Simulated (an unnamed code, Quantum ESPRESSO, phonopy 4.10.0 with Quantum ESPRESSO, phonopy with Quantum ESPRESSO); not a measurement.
# TiO2 (P-6m2): what a setting does to phonons from forces

Wanted: convergence of finite-displacement phonons of TiO2 (P-6m2).

Calculated with Quantum ESPRESSO 7.5; DFT LDA, plane waves, GBRV ultrasoft pseudopotentials (first level).

This is a report of a sequence of runs, with most program output left out.

## 1. The structure

The cell holds 3 atoms: 1 Ti and 2 O. Its edges and angles: a = 3.020 Å, b = 3.020 Å, c = 20.000 Å, α = 90.0°, β = 90.0°, γ = 120.0°. Vacuum lies along c.

## 2. A probe with smearing

A cheap run with smearing and empty bands tells whether the crystal has a gap, which sets the smearing width and the k meshes later on.

This step: DFT LDA, scalar-relativistic, plane waves, PAW; PAW set soft_1 (unnamed code).

File input.yaml:

```yaml
crystal:
  lattice:
    - [3.02, 0.0, 0.0]
    - [-1.51, 2.6154, 0.0]
    - [0.0, 0.0, 20.0]
  atoms:
    - { symbol: Ti, position: [0.333333, 0.666667, 0.5] }
    - { symbol: O, position: [0.666667, 0.333333, 0.56125] }
    - { symbol: O, position: [0.666667, 0.333333, 0.43875] }
kpoints:
  mp_grid: { grid: [9, 9, 1] }
hamiltonian:
  xc: lda
  pseudopotentials: { kind: paw, paw: { folder: soft_1 }, xc_functional: pbe }
scf:
  occupations: { method: gaussian, width: 0.1 }
output:
  forces: true
  stress: true
  eigenvalues: true
```

Launch:

```console
> dft run input.yaml --threads 4 --pin off --max-ram 9216MiB --backend cpu --events-out ev --progress --plain --runs-dir out
```

Run time: 1.1 s. Hardware: 4 threads of Arm Neoverse V2, shared host; peak memory 0.35 GiB.

Numbers from this step:

```yaml
gap_on_the_k_mesh: 1.075 eV
area_per_atom: 2.633 Å²
```

A gap of 1.1 eV opens on this mesh, so the crystal is taken as an insulator.

## 3. The level's own cell, Quantum ESPRESSO LDA

A level has its own equilibrium cell, which is sought here. Plane waves with GBRV ultrasoft potentials: the basis doesn't move with the atoms and converges with the cutoff.

This step: DFT LDA, plane waves, GBRV ultrasoft pseudopotentials (Quantum ESPRESSO 7.5).

File relax.py:

```python
import os
import numpy as np
from ase.io import read, write
from ase.calculators.espresso import Espresso, EspressoProfile
from ase.constraints import FixSymmetry
from ase.optimize import BFGS
from ase.filters import FrechetCellFilter

def calculator(label):
    return Espresso(profile=EspressoProfile(command='mpirun -n 4 pw.x -nk 4', pseudo_dir=os.path.abspath('pseudo')), directory=label,
                    pseudopotentials={'Ti': 'Ti.upf', 'O': 'O.upf'}, kpts=(9, 9, 1),
                    input_data=dict(ecutwfc=61.0, ecutrho=366.0, occupations='smearing', smearing='gaussian', degauss=0.002, conv_thr=1e-10,
                                    mixing_beta=0.7, electron_maxstep=200, tprnfor=True, tstress=True, disk_io='none'))

atoms = read('POSCAR')
atoms.set_constraint(FixSymmetry(atoms, symprec=1e-3))
atoms.calc = calculator('relax')
opt = BFGS(FrechetCellFilter(atoms, mask=[1, 1, 0, 0, 0, 1]), trajectory='relax.traj')
if not opt.run(fmax=0.002, steps=80):
    raise RuntimeError('relaxation not converged')
print('cell', atoms.cell.cellpar().round(4), 'volume per atom', round(atoms.get_volume() / len(atoms), 4))
```

File POSCAR:

```
Ti O 
 1.0000000000000000
     3.0200000000000000    0.0000000000000000    0.0000000000000000
    -1.5100000000000000    2.6154000000000002    0.0000000000000000
     0.0000000000000000    0.0000000000000000   20.0000000000000000
 Ti  O  
   1   2
Direct
  0.3333330000000000  0.6666670000000000  0.5000000000000000
  0.6666670000000001  0.3333330000000000  0.5612500000000001
  0.6666670000000001  0.3333330000000000  0.4387500000000000
```

Launch:

```console
> python relax.py
```

Relaxation path:

```tsv
step	energy less that of the first step (eV)	largest force (eV/Å)	volume (Å³)
1	0.0000	3.2514	157.97
2	-0.4208	2.2804	154.29
3	-0.7748	2.5191	141.69
4	-0.8959	0.2162	144.64
5	-0.9201	0.2965	142.95
6	-0.9517	0.1593	138.43
7	-0.9525	0.0377	138.39
8	-0.9525	0.0003	138.40
```

```tsv
cell as run	before	after	change
a (Å)	3.020	2.827	-6.4 %
b (Å)	3.020	2.827	-6.4 %
```

The atoms that moved most (Å, along periodic axes as changes of fractional coordinates times the final cell, across vacuum about the mean position):

```tsv
atom	dx	dy	dz	length
O3	0.000	0.000	0.113	0.113
O2	0.000	0.000	-0.113	0.113
```

Final coordinates:

```xyz
3
Lattice="2.8267 0.0000 0.0000 -1.4134 2.4480 0.0000 0.0000 0.0000 20.0000" Properties=species:S:1:pos:R:3
Ti    0.0000    1.6320   10.0000
O     1.4134    0.8160   11.1121
O     1.4134    0.8160    8.8879
```

Worked out from the results:

```yaml
area_per_atom: 2.307 Å²
```

The cutoff is raised for this step, since the stress converges more slowly than the forces and a low one would shrink the cell.

## 4. Forces on displaced atoms, shift 0.02 Å

At the zone centre all cells move alike, so single atoms of the unit cell are moved, by 0.02 Å along the few directions that symmetry leaves unlike.

File forces.py:

```python
import os
import numpy as np
from ase.io import read, write
from ase.calculators.espresso import Espresso, EspressoProfile
from glob import glob

def calculator(label):
    return Espresso(profile=EspressoProfile(command='mpirun -n 4 pw.x -nk 4', pseudo_dir=os.path.abspath('pseudo')), directory=label,
                    pseudopotentials={'Ti': 'Ti.upf', 'O': 'O.upf'}, kpts=(9, 9, 1),
                    input_data=dict(ecutwfc=45.0, ecutrho=270.0, occupations='smearing', smearing='gaussian', degauss=0.002, conv_thr=1e-10,
                                    mixing_beta=0.7, electron_maxstep=200, tprnfor=True, tstress=False, disk_io='none'))

forces = []
for name in sorted(glob('POSCAR-*')):
    atoms = read(name, format='vasp')
    atoms.calc = calculator(name.replace('POSCAR', 'disp'))
    forces.append(atoms.get_forces())
    print(name, 'energy', round(atoms.get_potential_energy(), 6), 'eV  largest force', round(float(abs(forces[-1]).max()), 5), 'eV/A', flush=True)
np.save('forces.npy', np.array(forces))
```

File POSCAR:

```
Ti O 
 1.0000000000000000
     2.8267498864062186    0.0000000000000000    0.0000000000000000
    -1.4133749682031094    2.4480371973388046    0.0000000000000000
     0.0000000000000000    0.0000000000000000   20.0000000000000000
 Ti  O  
   1   2
Direct
  0.3333333333333334  0.6666666666666666  0.5000000000000000
  0.6666666666666666  0.3333333333333334  0.5556060000000000
  0.6666666666666666  0.3333333333333334  0.4443940000000001
```

File displace.py:

```python
import phonopy
from phonopy.interface.calculator import read_crystal_structure, write_supercells_with_displacements

cell, info = read_crystal_structure('POSCAR', interface_mode='vasp')
ph = phonopy.Phonopy(cell, supercell_matrix=[1, 1, 1], primitive_matrix='P')
ph.generate_displacements(distance=0.02, is_diagonal=False)
write_supercells_with_displacements('vasp', ph.supercell, ph.supercells_with_displacements)
ph.save('phonopy_disp.yaml')
print(len(ph.supercells_with_displacements), 'displaced supercells of', len(ph.supercell), 'atoms')
```

Launch:

```console
> python displace.py
> python forces.py
```

The largest force components lie between 0.14 and 0.56 eV/Å. The forces are taken at 45 Ry, well under the cutoff of the relaxation, so they carry a larger basis error.

## 5. From forces to phonons, shift 0.02 Å

Forces over shifts give the constants, symmetry fills in the rest, and the drift of the forces is removed so that the acoustic modes vanish at Γ.

File phonons.py:

```python
import numpy as np
import phonopy

ph = phonopy.load('phonopy_disp.yaml', produce_fc=False, is_nac=False)
f = np.load('forces.npy')
ph.forces = f - f.mean(axis=1, keepdims=True)
ph.produce_force_constants()
ph.symmetrize_force_constants()
ph.run_qpoints([[0, 0, 0]])
print('THz', np.round(ph.qpoints.frequencies[0], 3))
ph.set_irreps([0, 0, 0], degeneracy_tolerance=0.05)
ph.show_irreps()
```

Launch:

```console
> python phonons.py
```

Worked out from the results:

* highest optical zone-centre mode (no LO-TO term): 747.7 cm⁻¹
* lowest optical zone-centre mode: -302.8 cm⁻¹

No LO-TO term; unit eigenvectors of the mass-weighted matrix. Modes at Γ, with each element's share of the kinetic energy (negative means imaginary):

```tsv
mode	frequency (cm⁻¹)	Ti %	O %
1	-302.8	0	100
2	-302.8	0	100
3	0.0	60	40
4	0.0	60	40
5	0.0	60	40
6	444.5	40	60
7	444.5	40	60
8	632.4	40	60
9	747.7	0	100
```

Displacements in mode 2 (-302.8 cm⁻¹), the largest set to 1:
```
Ti1  0.00  0.00  0.00
O2  -1.00  0.27  0.00
O3   1.00 -0.27  0.00
```

Displacements in mode 6 (444.5 cm⁻¹), the largest set to 1:
```
Ti1  0.67 -0.18  0.00
O2  -1.00  0.27  0.00
O3  -1.00  0.27  0.00
```

The lowest optical mode at Γ is imaginary, 303i cm⁻¹.

## 6. Displaced cells, shift 0.001 Å

A small shift can drown in the noise of the forces and a large one picks up anharmonic terms, so the shift is scanned.

forces.py is that of step 4.

POSCAR is that of step 4.

displace.py: that of step 4 with these lines changed.

```diff
@@ -5,3 +5,3 @@
 ph = phonopy.Phonopy(cell, supercell_matrix=[1, 1, 1], primitive_matrix='P')
-ph.generate_displacements(distance=0.02, is_diagonal=False)
+ph.generate_displacements(distance=0.001, is_diagonal=False)
 write_supercells_with_displacements('vasp', ph.supercell, ph.supercells_with_displacements)
```

Launch:

```console
> python displace.py
> python forces.py
```

The largest force components lie between 0.0074 and 0.031 eV/Å.

## 7. Force constants by phonopy, shift 0.001 Å

phonons.py is that of step 5.

Launch:

```console
> python phonons.py
```

The highest optical mode goes from 747.7 cm⁻¹ in the first run to 748.6 cm⁻¹ in the same cell.

## 8. Side by side: Quantum ESPRESSO LDA GBRV ultrasoft 45 (own cell), shift 0.02 A and Quantum ESPRESSO LDA GBRV ultrasoft 45, shift 0.001 A

Modes are matched by rank at each shared wavevector, so modes of unlike symmetry can be paired where their order differs.

Worked out from the results:

```yaml
root_mean_square_difference: 0.38 cm⁻¹
largest_difference: 0.91 cm⁻¹
```

Mode numbers are those of the first run; the acoustic modes at Γ are left out. Frequencies side by side, by row:

```tsv
q (reciprocal lattice)	mode	Quantum ESPRESSO LDA GBRV ultrasoft 45 (own cell), shift 0.02 A (cm⁻¹)	Quantum ESPRESSO LDA GBRV ultrasoft 45, shift 0.001 A (cm⁻¹)
0 0 0	1	-302.8	-302.9
0 0 0	2	-302.8	-302.9
0 0 0	6	444.5	444.6
0 0 0	7	444.5	444.6
0 0 0	8	632.4	632.4
0 0 0	9	747.7	748.6
```

The largest difference on the solved modes is 0.91 cm⁻¹, 0.12 % of the first level's highest frequency.

## 9. Displaced cells, shift 0.005 Å

forces.py is that of step 6.

POSCAR is that of step 6.

displace.py: that of step 6 with these lines changed.

```diff
@@ -5,3 +5,3 @@
 ph = phonopy.Phonopy(cell, supercell_matrix=[1, 1, 1], primitive_matrix='P')
-ph.generate_displacements(distance=0.001, is_diagonal=False)
+ph.generate_displacements(distance=0.005, is_diagonal=False)
 write_supercells_with_displacements('vasp', ph.supercell, ph.supercells_with_displacements)
```

Launch:

```console
> python displace.py
> python forces.py
```

The largest force components lie between 0.035 and 0.14 eV/Å.

## 10. Force constants by phonopy, shift 0.005 Å

phonons.py is that of step 7.

Launch:

```console
> python phonons.py
```

The highest optical mode goes from 747.7 cm⁻¹ in the first run to 747.7 cm⁻¹ in the same cell.

## 11. Side by side: Quantum ESPRESSO LDA GBRV ultrasoft 45 (own cell), shift 0.02 A and Quantum ESPRESSO LDA GBRV ultrasoft 45, shift 0.005 A

Modes are paired by rank here, not by symmetry.

Numbers from this step:

* root-mean-square difference: 0.37 cm⁻¹
* largest difference: 0.63 cm⁻¹

Mode numbers are those of the first run; the acoustic modes at Γ are left out. Frequencies side by side, by row:

```tsv
q (reciprocal lattice)	mode	Quantum ESPRESSO LDA GBRV ultrasoft 45 (own cell), shift 0.02 A (cm⁻¹)	Quantum ESPRESSO LDA GBRV ultrasoft 45, shift 0.005 A (cm⁻¹)
0 0 0	1	-302.8	-303.5
0 0 0	2	-302.8	-303.5
0 0 0	6	444.5	444.5
0 0 0	7	444.5	444.5
0 0 0	8	632.4	632.5
0 0 0	9	747.7	747.7
```

The largest difference on the solved modes is 0.63 cm⁻¹, 0.084 % of the first level's highest frequency.

## 12. Forces on displaced atoms, shift 0.05 Å

forces.py is that of step 9.

POSCAR is that of step 9.

displace.py: that of step 9 with these lines changed.

```diff
@@ -5,3 +5,3 @@
 ph = phonopy.Phonopy(cell, supercell_matrix=[1, 1, 1], primitive_matrix='P')
-ph.generate_displacements(distance=0.005, is_diagonal=False)
+ph.generate_displacements(distance=0.05, is_diagonal=False)
 write_supercells_with_displacements('vasp', ph.supercell, ph.supercells_with_displacements)
```

Launch:

```console
> python displace.py
> python forces.py
```

The largest force components lie between 0.35 and 1.4 eV/Å.

## 13. Force constants by phonopy, shift 0.05 Å

phonons.py is that of step 10.

Launch:

```console
> python phonons.py
```

The highest optical mode goes from 747.7 cm⁻¹ in the first run to 748.0 cm⁻¹ in the same cell.

## 14. Side by side: Quantum ESPRESSO LDA GBRV ultrasoft 45 (own cell), shift 0.02 A and Quantum ESPRESSO LDA GBRV ultrasoft 45, shift 0.05 A

Numbers from this step:

```
root-mean-square difference : 2.14 cm⁻¹
largest difference          : 3.56 cm⁻¹
```

Mode numbers are those of the first run; the acoustic modes at Γ are left out. Frequencies side by side, by row:

```tsv
q (reciprocal lattice)	mode	Quantum ESPRESSO LDA GBRV ultrasoft 45 (own cell), shift 0.02 A (cm⁻¹)	Quantum ESPRESSO LDA GBRV ultrasoft 45, shift 0.05 A (cm⁻¹)
0 0 0	1	-302.8	-299.3
0 0 0	2	-302.8	-299.3
0 0 0	6	444.5	444.1
0 0 0	7	444.5	444.1
0 0 0	8	632.4	631
0 0 0	9	747.7	748
```

The largest difference on the solved modes is 3.6 cm⁻¹, 0.48 % of the first level's highest frequency, between 303i and 299i cm⁻¹ as paired by rank.

## 15. Forces on displaced atoms, shift 0.1 Å

forces.py is that of step 12.

POSCAR is that of step 12.

displace.py: that of step 12 with these lines changed.

```diff
@@ -5,3 +5,3 @@
 ph = phonopy.Phonopy(cell, supercell_matrix=[1, 1, 1], primitive_matrix='P')
-ph.generate_displacements(distance=0.05, is_diagonal=False)
+ph.generate_displacements(distance=0.1, is_diagonal=False)
 write_supercells_with_displacements('vasp', ph.supercell, ph.supercells_with_displacements)
```

Launch:

```console
> python displace.py
> python forces.py
```

The largest force components lie between 0.70 and 2.8 eV/Å.

## 16. Force constants by phonopy, shift 0.1 Å

phonons.py is that of step 13.

Launch:

```console
> python phonons.py
```

The highest optical mode goes from 747.7 cm⁻¹ in the first run to 748.5 cm⁻¹ in the same cell.

## 17. The two compared: Quantum ESPRESSO LDA GBRV ultrasoft 45 (own cell), shift 0.02 A and Quantum ESPRESSO LDA GBRV ultrasoft 45, shift 0.1 A

Worked out from the results:

```yaml
root_mean_square_difference: 9.78 cm⁻¹
largest_difference: 16.3 cm⁻¹
```

Mode numbers are those of the first run; the acoustic modes at Γ are left out. Frequencies side by side, by row:

```tsv
q (reciprocal lattice)	mode	Quantum ESPRESSO LDA GBRV ultrasoft 45 (own cell), shift 0.02 A (cm⁻¹)	Quantum ESPRESSO LDA GBRV ultrasoft 45, shift 0.1 A (cm⁻¹)
0 0 0	1	-302.8	-286.5
0 0 0	2	-302.8	-286.5
0 0 0	6	444.5	442.5
0 0 0	7	444.5	442.5
0 0 0	8	632.4	626.5
0 0 0	9	747.7	748.5
```

The largest difference on the solved modes is 16.3 cm⁻¹, 2.2 % of the first level's highest frequency, between 303i and 287i cm⁻¹ as paired by rank.

## 18. Displaced cells, shift 0.2 Å

forces.py is that of step 15.

POSCAR is that of step 15.

displace.py: that of step 15 with these lines changed.

```diff
@@ -5,3 +5,3 @@
 ph = phonopy.Phonopy(cell, supercell_matrix=[1, 1, 1], primitive_matrix='P')
-ph.generate_displacements(distance=0.1, is_diagonal=False)
+ph.generate_displacements(distance=0.2, is_diagonal=False)
 write_supercells_with_displacements('vasp', ph.supercell, ph.supercells_with_displacements)
```

Launch:

```console
> python displace.py
> python forces.py
```

The largest force components lie between 1.4 and 5.4 eV/Å.

## 19. Force constants by phonopy, shift 0.2 Å

phonons.py is that of step 16.

Launch:

```console
> python phonons.py
```

The highest optical mode goes from 747.7 cm⁻¹ in the first run to 749.6 cm⁻¹ in the same cell.

## 20. Side by side: Quantum ESPRESSO LDA GBRV ultrasoft 45 (own cell), shift 0.02 A and Quantum ESPRESSO LDA GBRV ultrasoft 45, shift 0.2 A

Numbers from this step:

| Quantity | Value |
| --- | --- |
| root-mean-square difference | 38.62 cm⁻¹ |
| largest difference | 64.57 cm⁻¹ |

Mode numbers are those of the first run; the acoustic modes at Γ are left out. Frequencies side by side, by row:

```tsv
q (reciprocal lattice)	mode	Quantum ESPRESSO LDA GBRV ultrasoft 45 (own cell), shift 0.02 A (cm⁻¹)	Quantum ESPRESSO LDA GBRV ultrasoft 45, shift 0.2 A (cm⁻¹)
0 0 0	1	-302.8	-238.3
0 0 0	2	-302.8	-238.3
0 0 0	6	444.5	437.3
0 0 0	7	444.5	437.3
0 0 0	8	632.4	610
0 0 0	9	747.7	749.6
```

The largest difference on the solved modes is 64.6 cm⁻¹, 8.6 % of the first level's highest frequency, between 303i and 238i cm⁻¹ as paired by rank.

## 21. The ladder

Results are set side by side.

Optical modes at the zone centre, no LO-TO term. Levels:

```tsv
level	volume (Å³/atom)	highest (cm⁻¹)	median (cm⁻¹)	lowest optical (cm⁻¹)	imaginary modes
Quantum ESPRESSO LDA GBRV ultrasoft 45 (own cell), shift 0.02 A	46.13	747.7	444.5	-302.8	2
Quantum ESPRESSO LDA GBRV ultrasoft 45, shift 0.001 A	46.13	748.6	444.6	-302.9	2
Quantum ESPRESSO LDA GBRV ultrasoft 45, shift 0.005 A	46.13	747.7	444.5	-303.5	2
Quantum ESPRESSO LDA GBRV ultrasoft 45, shift 0.05 A	46.13	748	444.1	-299.3	2
Quantum ESPRESSO LDA GBRV ultrasoft 45, shift 0.1 A	46.13	748.5	442.5	-286.5	2
Quantum ESPRESSO LDA GBRV ultrasoft 45, shift 0.2 A	46.13	749.6	437.3	-238.3	2
```

The highest mode spans 747.7 to 749.6 cm⁻¹ over the rows.

## 22. Outcome

* space group after relaxation: P-6m2
* highest and lowest optical mode, Quantum ESPRESSO LDA GBRV ultrasoft 45 (own cell), shift 0.02 A: 748 and -303 cm⁻¹
* highest and lowest optical mode, Quantum ESPRESSO LDA GBRV ultrasoft 45, shift 0.001 A: 749 and -303 cm⁻¹
* highest and lowest optical mode, Quantum ESPRESSO LDA GBRV ultrasoft 45, shift 0.005 A: 748 and -304 cm⁻¹
* highest and lowest optical mode, Quantum ESPRESSO LDA GBRV ultrasoft 45, shift 0.05 A: 748 and -299 cm⁻¹
* highest and lowest optical mode, Quantum ESPRESSO LDA GBRV ultrasoft 45, shift 0.1 A: 748 and -286 cm⁻¹
* highest and lowest optical mode, Quantum ESPRESSO LDA GBRV ultrasoft 45, shift 0.2 A: 750 and -238 cm⁻¹
* highest optical zone-centre mode (no LO-TO term) (first level): 747.7 cm⁻¹

**Reading.** Of the settings tried, shift 0.001 Å, shift 0.005 Å and shift 0.05 Å hold all modes within 7 cm⁻¹ of the first run, whose highest mode lies at 748 cm⁻¹. With Quantum ESPRESSO LDA the optical modes of TiO2 at the zone centre run from 303i to 748 cm⁻¹, so the structure is a saddle point at this level. The rows at large shifts hold anharmonic terms. Every level has imaginary modes at the zone centre, so this structure is a saddle point. Against the first run, shift 0.005 Å comes nearest (0.6 cm⁻¹ at most) and shift 0.2 Å is farthest (64.6 cm⁻¹). The first run is the reference of this series, not a converged limit; all members share its relaxed cell. Only the limit of small shifts gives harmonic frequencies; anharmonic terms grow as the square of the shift, soonest in soft modes. Linewidths and thermal expansion are left out. The sheet is repeated along c with vacuum between and no cut of the Coulomb interaction. The unnamed code's run uses PAW files made for PBE under another functional. The sheet was typed on a prototype.

[Host names and launcher messages were left out of these logs when they were recorded.]

[Logs are printed without paths, hosts, clocks, repeated set-up lines and the standing remarks that a program may print on its own settings, such as how far it seeks lower states.]

[Hosts, paths, dates, database ids (printed as entryN), source tags and the programs' standing remarks are cut or masked in the printed files.]
